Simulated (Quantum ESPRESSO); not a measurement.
# The (110) face of zinc-blende GaP (10-atom slab): surface electronic structure, part 5 of 5

Aim: the bands that angle-resolved photoemission would see on the (110) face of zinc-blende GaP (10-atom slab), and the vacuum level.

Quantum ESPRESSO 7.5; DFT, PBEsol, plane waves, ultrasoft GBRV pseudopotentials, scalar-relativistic.

So far, gap on the k-mesh (eV): step 3 (self-consistent run) 0.895.

## (6) Bands by layer (continued)

A(k,E), top over k along the path and E. Zero: valence-band maximum.

Values in eV⁻¹, 12 rows by 16 columns, each cell a mean:
```
0.91 0.64 1.00 1.33 1.37 1.45 1.27 1.07 1.16 1.59 1.14 1.25 1.09 0.87 0.92 0.97
0.82 1.23 1.08 1.27 0.98 0.83 0.91 1.06 1.09 1.16 1.04 1.01 0.96 0.80 0.68 0.72
0.88 0.73 0.96 1.18 1.20 1.26 1.23 0.95 0.97 0.95 0.88 0.77 0.87 1.01 1.15 0.94
0.73 0.77 0.53 0.35 0.73 0.73 0.65 0.80 0.71 0.20 0.26 0.40 0.40 0.58 0.71 0.68
0.34 0.09 0.06 0.08 0.18 0.16 0.11 0.09 0.08 0.07 0.06 0.06 0.08 0.08 0.13 0.36
0.49 0.46 0.62 0.99 1.32 1.40 1.45 1.24 0.96 0.86 0.80 0.74 0.70 0.70 0.58 0.50
1.33 1.34 1.14 1.02 0.93 1.06 1.26 1.81 2.05 1.28 1.13 1.01 1.20 1.17 1.22 1.32
0.73 0.77 1.02 1.28 1.11 0.96 0.75 0.27 0.26 1.07 0.85 0.95 0.78 0.76 0.91 0.73
0.67 0.78 0.97 0.61 0.47 0.44 0.43 0.51 0.50 0.30 0.50 0.56 0.57 0.62 0.54 0.68
0.23 0.53 0.39 0.35 0.35 0.33 0.33 0.46 0.53 0.77 0.52 0.08 0.05 0.05 0.06 0.10
1.13 0.62 0.45 0.38 0.38 0.42 0.53 0.48 0.48 0.52 0.99 1.17 0.64 0.78 1.18 1.26
0.28 0.36 0.28 0.24 0.23 0.18 0.07 0.07 0.06 0.05 0.06 0.37 0.91 0.78 0.38 0.27
```
Columns: k along the path (Å⁻¹) from 0 to 2.78; rows upwards: E (eV) from -7.21 to 5.20.

A(k,E), middle over k along the path and E. Zero: valence-band maximum.

Values in eV⁻¹, 12 rows by 16 columns, each cell a mean:
```
0.65 0.39 0.66 0.96 1.02 1.29 1.34 1.15 1.27 1.58 1.09 1.51 1.63 1.12 0.75 0.71
0.64 1.03 1.08 1.40 1.15 0.72 0.64 0.76 0.81 0.92 1.06 1.01 0.93 0.88 0.73 0.58
0.96 0.84 0.82 0.74 0.75 0.93 0.90 0.62 0.66 0.68 0.52 0.48 0.53 0.74 1.10 1.02
0.51 0.43 0.28 0.21 0.55 0.54 0.48 0.61 0.52 0.12 0.12 0.20 0.21 0.28 0.36 0.45
0.20 0.06 0.04 0.06 0.16 0.13 0.08 0.07 0.06 0.05 0.04 0.04 0.05 0.05 0.07 0.21
0.18 0.23 0.38 0.71 0.95 1.04 1.07 0.81 0.62 0.49 0.36 0.37 0.42 0.37 0.23 0.18
0.66 0.68 0.74 0.77 0.55 0.61 0.91 1.74 1.92 1.25 1.19 0.80 0.67 0.66 0.66 0.67
1.49 1.37 1.21 1.05 1.03 1.05 0.93 0.33 0.28 0.99 0.67 0.88 0.90 1.03 1.55 1.48
0.57 0.70 0.90 0.72 0.58 0.45 0.29 0.39 0.42 0.26 0.55 0.72 0.80 0.76 0.43 0.56
0.24 0.41 0.33 0.35 0.37 0.34 0.24 0.28 0.32 0.53 0.31 0.07 0.05 0.05 0.06 0.09
0.90 0.51 0.31 0.23 0.22 0.37 0.75 0.73 0.72 0.77 1.15 1.00 0.61 0.72 0.98 1.03
0.32 0.42 0.45 0.44 0.45 0.34 0.08 0.08 0.08 0.06 0.07 0.44 0.79 0.70 0.43 0.33
```
Columns: k along the path (Å⁻¹) from 0 to 2.78; rows upwards: E (eV) from -7.21 to 5.20.

Peaks of A(k,E) at the labelled points: for each region the eleven nearest the zero at most, each over 6 % of that point's highest, and the highest may be left out; weight and spread sum the levels within three half widths or 0.3 eV, so near peaks share levels. Peaks of the spectral function, the first 40 of 132 rows:

```tsv
point	weight on	E (eV)	A (1/eV)	weight near the peak	rms spread of levels (eV)
X	total	-3.34	4.022	2	0.119
X	total	-2.96	3.831	1	0
X	total	-2.48	5.543	2	0.05
X	total	-1.82	6.312	3	0.099
X	total	-1.12	3.657	1	0
X	total	-0.68	3.498	1	0
X	total	0.9	3.381	1	0
X	total	1.46	3.553	1	0
X	total	1.9	3.592	1	0
X	total	2.64	5.054	3	0.153
X	total	2.88	4.09	2	0.119
X	top	-2.96	0.633	0.13	0
X	top	-2.46	1.445	0.505	0.05
X	top	-1.82	2.569	1.152	0.093
X	top	-1.12	1.719	0.484	0
X	top	-0.68	1.484	0.425	0
X	top	0.9	1.305	0.386	0
X	top	1.46	1.593	0.463	0
X	top	1.9	1.04	0.278	0
X	top	2.54	1.438	0.543	0.066
X	top	2.62	1.401	0.971	0.162
X	top	2.88	1.615	0.667	0.114
X	middle	-3.34	0.925	0.496	0.113
X	middle	-2.96	2.565	0.74	0
X	middle	-2.5	2.71	0.989	0.05
X	middle	-1.86	1.195	0.696	0.109
X	middle	-1.66	1.511	0.696	0.109
X	middle	-1.12	0.219	0.031	0
X	middle	-0.68	0.53	0.15	0
X	middle	0.9	0.77	0.229	0
X	middle	1.46	0.366	0.074	0
X	middle	1.9	1.511	0.444	0
X	middle	2.64	2.265	1.058	0.118
Γ	total	-2.76	3.978	2	0.146
Γ	total	-2.48	4.18	3	0.235
Γ	total	-2.2	4.276	2	0.142
Γ	total	-1.86	6.282	2	0.033
Γ	total	-1.02	3.623	1	0
Γ	total	-0.36	7.701	3	0.065
Γ	total	-0.02	3.959	2	0.156
```

States with weight above 0.08 nearest the zero at X of the zone, within the window kept, -6.8 to 5.3 eV (levels that the program groups as degenerate share a row):

```tsv
E (eV)	weight, total	weight, top	weight, middle
-2.52	1.00	0.23	0.55
-2.42	1.00	0.28	0.44
-1.89	1.00	0.39	0.21
-1.80	1.00	0.45	0.10
-1.65	1.00	0.31	0.39
-1.11	1.00	0.48	0.03
-0.67	1.00	0.42	0.15
0.90	1.00	0.39	0.23
1.46	1.00	0.46	0.07
1.91	1.00	0.28	0.44
```

States with weight above 0.08 nearest the zero at Γ of the zone, within the window kept, -6.8 to 5.3 eV (levels that the program groups as degenerate share a row):

```tsv
E (eV)	weight, total	weight, top	weight, middle
-1.89	1.00	0.45	0.10
-1.82	1.00	0.40	0.20
-1.01	1.00	0.32	0.37
-0.47	1.00	0.36	0.28
-0.36	1.00	0.36	0.28
-0.31	1.00	0.45	0.11
0.00	1.00	0.31	0.38
1.64	1.00	0.30	0.39
1.85	1.00	0.39	0.23
2.13	1.00	0.46	0.07
```

States with weight above 0.08 nearest the zero at Y of the zone, within the window kept, -6.8 to 5.3 eV (levels that the program groups as degenerate share a row):

```tsv
E (eV)	weight, total	weight, top	weight, middle
-1.55	1.00	0.22	0.56
-1.47	1.00	0.31	0.38
-1.45	1.00	0.30	0.39
-1.24	1.00	0.43	0.14
-1.18	1.00	0.38	0.23
-1.09	1.00	0.47	0.06
-0.94	1.00	0.36	0.29
-0.74	1.00	0.43	0.15
-0.73	1.00	0.33	0.34
1.68	1.00	0.37	0.25
```

States with weight above 0.08 nearest the zero at S of the zone, within the window kept, -6.8 to 5.3 eV (levels that the program groups as degenerate share a row):

```tsv
E (eV)	weight, total	weight, top	weight, middle
-2.68	1.00	0.25	0.50
-2.02	1.00	0.34	0.32
-1.83	1.00	0.33	0.34
-1.73	1.00	0.45	0.10
-1.41	1.00	0.44	0.12
-0.71	1.00	0.37	0.26
-0.52	1.00	0.40	0.21
1.38	1.00	0.40	0.21
2.52	1.00	0.44	0.11
2.76	1.00	0.33	0.34
```

## (7) What came out

```
ionisation potential          : 5.38 eV
electron affinity (Kohn–Sham) : 4.49 eV
states held at the top        : -1.11 eV at X (48 % on each face)
```

The valence top of the (110) face of zinc-blende GaP (10-atom slab) lies 5.38 eV below the vacuum and the lowest empty level 4.49 eV. The gap on the path is indirect, from Γ to X. 1 level of weight over 0.3 between −3.0 and 3.0 eV at the labelled points keeps to the outer layers (over 36 % in the top region, under 6 % in the middle), as surface states do (in so thin a slab a quantum-well level with a node in the middle can look the same); it lies at -1.11 eV (X). At 21.2 eV the valence spectrum has its highest listed peaks within 10.8 eV at 0.5 eV (P 3p), 1.7 eV (P 3p), 2.7 eV (P 3p) and 6.0 eV (P 3p). At 1486.7 eV the valence spectrum has its highest listed peaks within 13 eV at 0.6 eV (P 3p), 1.7 eV (mixed, P 3p leading), 2.8 eV (mixed, P 3p leading), 6.0 eV (Ga 4s) and 10.0 eV (P 3s), and the deeper Ga 3d line at 14.4 eV is higher still (without the spin–orbit splitting that a measurement shows). The shell named is the one with most of the intensity, cross sections included, not always the one with most states there. In the main run, from 1486.7 eV towards hard X-rays the Ga 4s share grows by 29 points, as its cross section falls more slowly with photon energy than those of the shells it gains on. Semilocal functionals put filled localised shells such as Ga 3d too near the top of the filled states. The slab's own atoms span 8.0 Å, so bulk bands appear as a few quantum-well levels, and states of the two faces can mix. The affinity uses the Kohn–Sham gap, which is too small, so the true affinity is lower and the true ionisation potential usually higher.

Measured cost of this study's runs, whether or not they are used above (PBEsol, GaP, 10 atoms, cutoff 544.2 eV), on shared hosts:

| program | run | k-mesh | hardware | wall time |
| --- | --- | --- | --- | --- |
| Quantum ESPRESSO's pw.x | relaxation of atoms (stopped at its time limit) | 6×4×1 | 4 MPI ranks of Arm Neoverse V2 | 26 min |
| Quantum ESPRESSO's pw.x | SCF | 8×6×1 | 4 MPI ranks of Arm Neoverse V2 | 3.3 min |
| Quantum ESPRESSO's pp.x and average.x | post-processing | 8×6×1 | 1 thread of Arm Neoverse V2 | 2.5 s |
| Quantum ESPRESSO's projwfc.x | projections | 8×6×1 | 4 MPI ranks of Arm Neoverse V2 | 2.6 s |
| Quantum ESPRESSO's pw.x | bands at fixed density | – | 4 MPI ranks of Arm Neoverse V2 | 7.7 min |

Each time is that of one step. Some steps read the files of earlier runs, which need not all be listed here.

[Logs are printed without paths, hosts, clocks, repeated set-up lines and the standing remarks that a program may print on its own settings, such as how far it seeks lower states.]

[Hosts, paths, dates, database ids (printed as entryN), source tags and the programs' standing remarks are cut or masked in the printed files.]

[Maps of the electrostatic potential energy from the unnamed code leave out the sawtooth potential of an applied field or a dipole correction, so their vacuum need not be flat; work functions include it.]
